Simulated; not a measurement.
# O2 on Al(110), hollow start, 2x2 cell: work function, bands and core levels, part 3 of 5

Aim: how the adsorbate changes the work function, the valence spectrum and the core levels in O2 on Al(110), hollow start, 2x2 cell.

DFT, PBE, plane-wave PAW, default files, scalar-relativistic.

So far, work function, upper face (eV): step 2 (the clean face) 3.95; step 3 (spin polarised, 22 atoms) 4.74.

## Step 4: Layer-resolved bands, DOS and potential

The main run: bands along the zone's path, each state's share in the top and middle regions, the DOS and the planar potential. The cell holds 4 small cells, so the bands are unfolded.

input.yaml

```yaml
crystal:
  lattice:
    - [8.08, 0.0, 0.0]
    - [0.0, 5.713422792, 0.0]
    - [0.0, 0.0, 22.063422792]
  atoms:
    - { symbol: O, position: [0.0012551035, 0.25, 0.6394780409], spin: 1.0 }
    - { symbol: O, position: [0.498763144, 0.25, 0.6394762915], spin: 1.0 }
    - { symbol: Al, position: [0.0004152841, -0.0120683612, 0.5987421765] }
    - { symbol: Al, position: [0.4995778159, -0.0120733575, 0.5987437491] }
    - { symbol: Al, position: [0.0004152841, 0.5120683612, 0.5987421765] }
    - { symbol: Al, position: [0.4995778159, 0.5120733575, 0.5987437491] }
    - { symbol: Al, position: [0.2500020729, 0.25, 0.529408393] }
    - { symbol: Al, position: [0.7499994431, 0.25, 0.5296003542] }
    - { symbol: Al, position: [0.249996315, 0.75, 0.5370459476] }
    - { symbol: Al, position: [0.7499998358, 0.75, 0.5373479549] }
    - { symbol: Al, position: [0.0, 0.0, 0.469406379] }
    - { symbol: Al, position: [0.5, 0.0, 0.469406379] }
    - { symbol: Al, position: [0.0, 0.5, 0.469406379] }
    - { symbol: Al, position: [0.5, 0.5, 0.469406379] }
    - { symbol: Al, position: [0.25, 0.25, 0.404667752] }
    - { symbol: Al, position: [0.75, 0.25, 0.404667752] }
    - { symbol: Al, position: [0.25, 0.75, 0.404667752] }
    - { symbol: Al, position: [0.75, 0.75, 0.404667752] }
    - { symbol: Al, position: [0.0, 0.0, 0.339929125] }
    - { symbol: Al, position: [0.5, 0.0, 0.339929125] }
    - { symbol: Al, position: [0.0, 0.5, 0.339929125] }
    - { symbol: Al, position: [0.5, 0.5, 0.339929125] }
magnetization:
  spin_polarized: true
kpoints:
  mp_grid: { grid: [6, 8, 1] }
scf:
  occupations: { method: fermi_dirac, width: 0.05 }
  n_extra_bands: 25
hamiltonian:
  xc: pbe
  pseudopotentials: { kind: paw }
output:
  forces: true
  write_potential: true
  volumetric_format: []
  efg: { contact_densities: true }
  dos:
    projected:
      site_lists:
        adsorbate: [0, 1]
        layer_1: [2, 3, 4, 5]
        layer_2: [6, 7, 8, 9]
        layer_3: [10, 11, 12, 13]
        other_layers: [14, 15, 16, 17, 18, 19, 20, 21]
    de: 0.05
    e_range: [-30, 12]
    method: { smearing: { sigma: 0.15, scheme: gaussian } }
  eigenstates:
    kpoints:
      - [0.0, 0.0, 0.0]
      - [-0.125, 0.0, 0.0]
      - [-0.25, 0.0, 0.0]
      - [-0.375, 0.0, 0.0]
      - [0.5, 0.0, 0.0]
      - [0.375, 0.0, 0.0]
      # [... 9 more points ...]
      - [0.0, -0.2, 0.0]
      - [0.0, -0.1, 0.0]
    e_range: [-8.0, 4.0]
    unfold:
      supercell_matrix: [[2, 0, 0], [0, 2, 0], [0, 0, 1]]
      layers:
        axis: 3
        edges: [0.158634, 0.433485, 0.433585, 0.561138, 0.568044, 0.820771]
efield:
  axis: 3
  dipole_correction: true
```

Command:

```sh
> dft run input.yaml --threads 4 --pin off --max-ram 12288MiB --backend cpu --events-out ev --progress --plain --runs-dir out
```

Numbers of over 12 decimals in the logs are rounded to 6 here.

Log:

```text
Warning: the atoms were moved onto the symmetric positions of the space group found under crystal.symmetry.tolerance 1.0e-5 (fractional; no operation is sought that the atoms, as they stand in a round, miss by more than twice it, and no atom is moved by as much as it), and the run uses the moved positions. Before a round's move an operation carried an atom to 1.51e-4 Å from where it should land, the largest such dist [...]
[...]
Crystal: 22 atoms, lattice volume = 1018.546 Å³
Basis set: ecut = 420 eV, 19993 PW (Γ), exchange–correlation on 120×80×300 points (8 copies of the dense FFT grid, shifted against one another)
Bands: 61, of which v1, the nominal top of the filled ones, is band 36 counted from 1 (35 counted from 0)
Symmetry: 4 space group operations
k-points: 20 of 48
[...]
Starting moments: Σ|m| = 2 μB on 2 of 22 sites
[...]
SCF iter   1: F=—  HF=-11889.577544 eV  |F-HF|=—  |Δ(HF+E_count)|=         —  Δρ=3.21e-2 (↑1.20e-2 ↓3.21e-2)  dr2=3.91e1  dr2_m=1.37e0  M=0.069 μB ∫|m|=0.377 μB  β_m=0.30  ethr=3.10e-3  p=0.000 e·Å  D=7.89e-8 V/Å  ΔV_dip=-0.00 eV  dr2_dipole=3.62e0  V_vac-E_F(+/−)=6.56/6.56 eV  ⟨swp⟩=8.3  Hψ=13796  notcnv=0  defer=211
[...]
SCF iter  15: F=-11882.133847 eV  HF=-11882.133847 eV  |F-HF|=1.06e-10  |Δ(HF+E_count)|=   1.93e-9  Δρ=4.94e-8 (↑4.94e-8 ↓4.40e-8)  dr2=2.08e-11  dr2_m=1.74e-11  M=-0.000 μB ∫|m|=0.000 μB  ethr=1.00e-12  p=-0.179 e·Å  D=-3.18e-2 V/Å  ΔV_dip=0.70 eV  dr2_dipole=7.30e-13  V_vac-E_F(+/−)=4.72/4.02 eV  ⟨swp⟩=8.6  Hψ=11809  notcnv=0
SCF 1 converged in 15 iterations: F = -11882.133847 eV  dr2 = 2.08e-11
[...]
efield: sawtooth ramp at fractional position 0.9397 (kept from the solve that this one continues, or follows in the run), width 0.1000; the density the first Hamiltonian is built on has a dipole p = -0.179 e·Å; the dipole correction subtracts the counter field D = -3.18e-2 V/Å, which shifts the + side's vacuum level by +0.70 eV against the − side's; the planar-averaged density in the ramp window peaks in size at 1.1e-6 e/Å³
SCF converged after 15 iterations
Magnetization: -0.0000 μB (36.0000 up, 36.0000 down)
Absolute magnetization: 0.0000 μB (∫|ρ↑−ρ↓|, with the PAW one-centre terms)
[...]
Per-site moments (μB) at R_I (Å): [(-1.3996263509068056e-7, 0.720370), (-1.3996263508196666e-7, 0.720370), (-2.948223814641255e-9, 0.720370), (-2.9482238170253365e-9, 0.720370), (-2.9482238167351632e-9, 0.720370), (-2.948223813162519e-9, 0.720370), (5.259353370123823e-7, 1.135285), (5.254633612411392e-7, 1.137032), (-1.0744255600419163e-7, 1.149660), (-1.0598353460114215e-7, 1.150344), (2.739096601211574e-7, 1.157441 [...]
Free energy (F): -11882.133847 eV
[...]
Internal energy: -11882.058959 eV  (E = F + TS)
E sigma→0 (E₀):  -11882.096403 eV
Entropy (-TS):   -0.074888 eV (-3.404 meV/atom)
Fermi energy:    -0.156222 eV
Dipole field:    D = -0.031801 V/Å  (p = -0.179002 e·Å, saw-weighted, corrected)
Work function:   Φ+ = 4.7215 eV   Φ− = 4.0199 eV
[...]
--- Forces (eV/Å), atoms counted from 1 ---
  atom   1  O     -0.00809188     0.00000000    -0.01156447
  atom   2  O      0.00809188     0.00000000    -0.01156447
  atom   3  Al    -0.00185197    -0.00861818    -0.02632560
  atom   4  Al     0.00185197    -0.00861818    -0.02632560
  atom   5  Al    -0.00185197     0.00861818    -0.02632560
  atom   6  Al     0.00185197     0.00861818    -0.02632560
  atom   7  Al     0.00000000     0.00000000    -0.04702749
  atom   8  Al     0.00000000     0.00000000    -0.05221762
  atom   9  Al     0.00000000     0.00000000    -0.02840950
  atom  10  Al     0.00000000     0.00000000    -0.03343816
  atom  11  Al    -0.00420172    -0.12620377     0.01140923
  atom  12  Al     0.00420172    -0.12620377     0.01140923
  atom  13  Al    -0.00420172     0.12620377     0.01140923
  atom  14  Al     0.00420172     0.12620377     0.01140923
  atom  15  Al     0.00000000     0.00000000    -0.27468072
  atom  16  Al     0.00000000     0.00000000    -0.26622266
  atom  17  Al     0.00000000     0.00000000    -0.15415315
  atom  18  Al     0.00000000     0.00000000    -0.14902419
  atom  19  Al    -0.00051499     0.04808859     0.27199264
  atom  20  Al     0.00051499     0.04808859     0.27199264
  atom  21  Al    -0.00051499    -0.04808859     0.27199264
  atom  22  Al     0.00051499    -0.04808859     0.27199264
  max |Σ_I F_I| component: 2.66e-6 eV/Å
--- PAW observables at the nuclei: V_zz in 10²¹ V/m², potentials from the cell's mean, atoms counted from 1 ---
  atom   1  O  V_zz =    +4.504168   η = 0.2410   by run symmetry: allowed
            electrostatic potential = -614.264516 V   contact ρ = 2157.650039 e/Å³   contact ρ_s (e/Å³): all electrons -0.000002, valence -0.000002
  atom   2  O  V_zz =    +4.504168   η = 0.2410   by run symmetry: allowed
[...]
atom   3  Al V_zz =    -5.630741   η = 0.0802   by run symmetry: allowed
[...]
atom   4  Al V_zz =    -5.630741   η = 0.0802   by run symmetry: allowed
[...]
atom   5  Al V_zz =    -5.630741   η = 0.0802   by run symmetry: allowed
[...]
atom   6  Al V_zz =    -5.630741   η = 0.0802   by run symmetry: allowed
[...]
atom   7  Al V_zz =    +0.019338   η = 0.4193   by run symmetry: allowed
[...]
atom   8  Al V_zz =    +0.018502   η = 0.4595   by run symmetry: allowed
[...]
atom   9  Al V_zz =    -0.734936   η = 0.5736   by run symmetry: allowed
[...]
atom  10  Al V_zz =    -0.742700   η = 0.6115   by run symmetry: allowed
[...]
atom  11  Al V_zz =    -0.554430   η = 0.3251   by run symmetry: allowed
[...]
atom  12  Al V_zz =    -0.554430   η = 0.3251   by run symmetry: allowed
[...]
atom  13  Al V_zz =    -0.554430   η = 0.3251   by run symmetry: allowed
[...]
atom  14  Al V_zz =    -0.554430   η = 0.3251   by run symmetry: allowed
[...]
atom  15  Al V_zz =    +0.391108   η = 0.7550   by run symmetry: allowed
[...]
atom  16  Al V_zz =    +0.385377   η = 0.8315   by run symmetry: allowed
[...]
atom  17  Al V_zz =    -0.720489   η = 0.6930   by run symmetry: allowed
[...]
atom  18  Al V_zz =    -0.730569   η = 0.7246   by run symmetry: allowed
[...]
atom  19  Al V_zz =    -1.363778   η = 0.8158   by run symmetry: allowed
[...]
atom  20  Al V_zz =    -1.363778   η = 0.8158   by run symmetry: allowed
[...]
atom  21  Al V_zz =    -1.363778   η = 0.8158   by run symmetry: allowed
[...]
atom  22  Al V_zz =    -1.363778   η = 0.8158   by run symmetry: allowed
[...]
--- Band table (eV; the first three rows and the last of 40) ---
  k-point 0 ↑: bands = [... 32 lower, -1.2540, -1.1771, -0.9673, -0.6648, -0.2933, 0.0590, 0.7028, 0.7262, ... 21 higher]
  k-point 1 ↑: bands = [... 32 lower, -1.0369, -0.6787, -0.6657, -0.6165, -0.3723, 0.0880, 0.2163, 0.6185, ... 21 higher]
  k-point 2 ↑: bands = [... 32 lower, -0.8955, -0.8288, -0.5243, -0.5068, -0.1489, 0.2119, 0.2389, 0.5310, ... 21 higher]
  k-point 19 ↓: bands = [... 32 lower, -0.7110, -0.7048, -0.2317, -0.2272, 0.0475, 0.0496, 0.7419, 0.7494, ... 21 higher]
```

Wall time 4.1 min (4 threads of Arm Neoverse V1, shared host); peak memory 2.9 GiB; 16 min of CPU time.

This step gave:

| Property | Result |
| --- | --- |
| free energy | -11882.1338 eV |
| energy at zero smearing | -11882.0964 eV |
| smearing term TS | 0.07489 eV |
| Fermi energy | -0.1562 eV |
| symmetry operations | 4 |
| share of occupied states in no projected shell | 0.015 of the occupied states in the window |
| DOS at the Fermi level | 8.468 states/eV/cell |
| work function, upper face | 4.721 eV |
| work function, lower face | 4.020 eV |

A(k,E), total, spin up over k along the path and E. Zero: Fermi level.

Values in eV⁻¹, 12 rows by 16 columns, each cell a mean:
```
0.69 1.07 1.17 0.66 1.13 1.28 1.40 2.24 1.69 0.86 1.10 1.29 1.29 1.43 0.80 0.61
0.20 0.53 1.36 1.35 1.52 1.59 1.36 1.87 1.75 1.41 0.94 0.61 1.73 1.62 0.72 0.25
0.90 0.74 0.86 1.13 1.00 1.57 1.84 1.60 2.03 1.53 1.40 1.80 1.20 1.46 0.99 0.95
0.90 0.82 1.00 0.79 0.96 1.78 1.61 1.24 1.03 1.31 1.55 1.54 1.22 1.20 0.64 0.77
0.28 0.40 0.68 1.82 1.93 1.39 1.54 0.79 1.12 2.26 1.46 0.93 1.63 0.64 0.40 0.33
0.57 0.64 0.74 0.88 0.87 1.24 0.83 0.72 0.70 1.03 1.50 1.47 1.65 0.98 0.76 0.65
1.00 0.99 0.82 1.01 1.00 0.74 0.83 0.73 0.51 0.88 2.00 2.22 1.31 0.80 0.77 0.86
0.59 0.81 1.27 1.34 1.15 0.91 1.17 1.09 1.05 1.16 1.73 2.24 1.25 0.96 0.85 0.58
1.33 0.94 1.05 0.48 0.41 0.51 0.81 1.25 1.49 1.28 1.46 2.11 1.48 0.87 1.10 1.48
0.62 1.36 0.83 0.40 0.59 0.65 0.49 1.06 1.01 1.47 1.22 0.54 1.21 1.41 0.76 0.37
1.20 0.86 0.71 0.81 0.61 0.44 0.60 1.04 1.61 1.12 0.70 0.64 1.19 1.08 1.36 1.53
0.99 0.68 0.09 0.11 0.15 0.33 0.60 0.63 0.26 0.16 0.12 0.11 0.27 1.34 0.87 0.50
```
Columns: k along the path (Å⁻¹) from 0 to 3.75 (not evenly spaced); rows upwards: E (eV) from -7.7 to 3.7.

A(k,E), total, spin dn over k along the path and E. Zero: Fermi level.

Ten even steps from '_' (0.06 eV⁻¹) to '@' (3.82 eV⁻¹), each cell a mean:
```
::::::------::..::..==..------::**--%%++....----..::++::..==::**..::__..::
________--::--....::::--==::------##**==--....::::::..--++::::::++__....__
______....------==--==++++--------##======--::::..____..##==**::--....____
____..__::==::::::::::--::------++::++--++++==--==::..++..::====::..__..__
::::..::....::==....::--====--##----**##------::--++++::..==::++..::::..::
::::--::::..==..--::::::====**----==..--::--::----==%%--::==------::----::
::::::....::::......::::==**==::++::__..**::==::==++::--==..==::........::
______........==----==++++----==::......::**==**--....----..--________..__
________......--++++++==::::--==....::::--**++==--::..--==**........______
..____......::----::....::++::......----::::++::--::==----**::......____..
....::::..__--__....::::--::--__....________::==--++--::==----::::::::::..
::----::..::..__------::::..::::..________..::++====##==++..::::::....::::
::..::..::::..==::....::..__..::--::..::::::::--##++--@@--..............::
....__..::::==--------::::::::==::::::::::::::--==##==++--::::::::........
..::::::..----::::::::........::==--::----====----++@@----::::------::::..
++--....--::::....______....::::--::======----::::****==--==......--====++
..::----..--____________..::..__..==::........--++--..++..::++::..........
__..==--==..________..::..____..::--....::--++==..____..++..::++--..______
..--....--::::::::::::........::..::++++++==::..........::++....====--::..
==....--..............____..__..::::====----::::..........--==::::::--====
::----______________________..::..::....__________________..====....::::::
__----..__________________....__::____________________________==++::______
```
Columns: k along the path (Å⁻¹) from 0 to 3.75 (not evenly spaced); rows upwards: E (eV) from -7.7 to 3.7.

A(k,E), top over k along the path and E. Zero: Fermi level.

Values in eV⁻¹, 12 rows by 16 columns, each cell a mean:
```
0.47 0.62 0.53 0.33 0.71 0.73 0.64 0.72 0.50 0.42 0.62 0.79 0.70 0.75 0.39 0.46
0.13 0.28 0.62 0.67 0.61 0.72 0.64 0.60 0.66 0.62 0.45 0.28 0.87 0.64 0.50 0.22
0.55 0.44 0.37 0.57 0.49 0.61 0.66 0.55 0.69 0.60 0.63 0.80 0.51 0.46 0.45 0.51
0.44 0.45 0.46 0.37 0.50 0.61 0.52 0.44 0.30 0.46 0.59 0.63 0.40 0.36 0.33 0.40
0.17 0.26 0.44 0.61 0.57 0.40 0.49 0.43 0.50 0.70 0.54 0.34 0.47 0.32 0.26 0.20
0.37 0.37 0.33 0.37 0.34 0.33 0.26 0.30 0.37 0.33 0.46 0.47 0.56 0.55 0.45 0.38
0.57 0.57 0.45 0.35 0.38 0.44 0.40 0.32 0.28 0.44 0.64 0.84 0.60 0.50 0.48 0.54
0.56 0.72 0.95 1.33 1.31 1.28 1.17 1.04 0.90 0.78 0.87 0.74 0.70 0.84 0.73 0.51
1.24 0.92 1.01 0.71 0.62 0.59 0.75 0.78 0.99 1.01 0.93 1.20 1.21 0.73 1.04 1.36
0.46 0.87 0.56 0.38 0.52 0.53 0.51 0.59 0.47 0.56 0.57 0.39 0.54 0.96 0.57 0.33
0.91 0.62 0.62 0.68 0.54 0.48 0.53 0.87 1.05 1.05 1.04 1.05 0.85 0.59 0.85 1.04
0.34 0.23 0.09 0.12 0.15 0.19 0.37 0.30 0.22 0.15 0.14 0.14 0.25 0.45 0.34 0.25
```
Columns: k along the path (Å⁻¹) from 0 to 3.75 (not evenly spaced); rows upwards: E (eV) from -7.7 to 3.7.

A(k,E), middle over k along the path and E. Zero: Fermi level.

Ten even steps from '_' (0.03 eV⁻¹) to '@' (4.05 eV⁻¹), each cell a mean:
```
______..::..________--__..::::..++::##==____::::__..::..__::..==....______
________--__..______..::::..::..::++==::..____......__::--......++________
________..::....::..::----::::..::**--::::......________==::==..::________
________..==..........::......::==..++::--::....::..__--__..::::..________
....__..__....::......::::::..++::::==**::::......----..__::..==......__..
............==__........--::++::::==..--::::....::::==....::::::::........
......____..::______....--++--..==..____**..::..::::..::::__==..________..
____________..--::::::--==--..--........::**::--::____......--____________
______________::======--::::----__......::++==::....__::::==..____________
________......::::::......++::..____::::....++::::..::::..++..____________
______..____..__......::--::::__....________::==::--::..==::::..........__
............____------::....::..____________..++--::++::++................
..__..__....__--........______......__........::**==::##::______________..
________....::........______..--____....____..::--**--==::......__________
____________::________________..::........::::....--@@..............______
::..______....______________..__--..::::::........++++::....______....::::
__......__--______________..______--________..--++--..**....::..__________
____....--..__________..________..::......--++==..____..**....::..________
__..__..::............________..__..========::..________..==____::::..____
::____--__________________________..----::....____________--==..__....::::
....--____________________________::______________________..====..____....
__::::____________________..____::____________________________==++::______
```
Columns: k along the path (Å⁻¹) from 0 to 3.75 (not evenly spaced); rows upwards: E (eV) from -7.7 to 3.7.

[end of part 3 of 5]

[Logs are printed without paths, hosts, clocks, repeated set-up lines and the standing remarks that a program may print on its own settings, such as how far it seeks lower states.]

[Hosts, paths, dates, database ids (printed as entryN), source tags and the programs' standing remarks are cut or masked in the printed files.]

[Maps of the electrostatic potential energy from the program leave out the sawtooth potential of an applied field or a dipole correction, so their vacuum need not be flat; work functions include it.]
